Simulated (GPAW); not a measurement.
Planning a run of GPAW 26.7.0 on SnTe (puckered monolayer (GeS type)). The input:

```python
import json
import numpy as np
from gpaw.mpi import world
from gpaw.response.g0w0 import G0W0

gw = G0W0('full.gpw',
    filename='gw',
    kpts=[0, 6, 8],
    bands=(18, 22),
    ecut=80.0,
    truncation='2D',
    integrate_gamma='sphere',
    q0_correction=True,
    frequencies={'type': 'nonlinear', 'domega0': 0.15, 'omega2': 15.0},
    eta=0.1,
    nblocksmax=True,
    ecut_extrapolation=True)
gw.calculate()
res = {mode: {k: v for k, v in r.items() if k != 'sigma_eskwn'}
       for mode, r in gw.all_results.items()}

if world.rank == 0:
    with open('result.json', 'w') as f:
        json.dump(res, f, default=lambda x: x.tolist())
```

```sh
mpirun -n 16 gpaw python run.py
```

The stored states that it reads are on a 6×6×1 mesh. The cell holds 4 atoms: 2 Sn and 2 Te. Its edges and angles: a = 4.419 Å, b = 4.416 Å, c = 13.800 Å, α = 90.0°, β = 90.0°, γ = 90.0°. Vacuum lies along c.

Estimate wall time and host memory on 16 MPI ranks of AMD EPYC 7R43, shared host.

It took 16 min; on shared hardware allow 8.2 min to 33 min. Peak host memory was 9.0 GiB.

The screening grows as filled bands × empty bands × pairs of k points, times the square of the screening basis for the matrix.

[Paths, hosts, dates, memory and timing lines, banners, echoed tables and standing remarks are left out of the program output.]

[Logs are printed without paths, hosts, clocks, repeated set-up lines and the standing remarks that a program may print on its own settings, such as how far it seeks lower states.]

[Runs of the session that timed out or met a known fault of the program may be left out.]

[Hosts, paths, dates, database ids (printed as entryN), source tags and the programs' standing remarks are cut or masked in the printed files.]
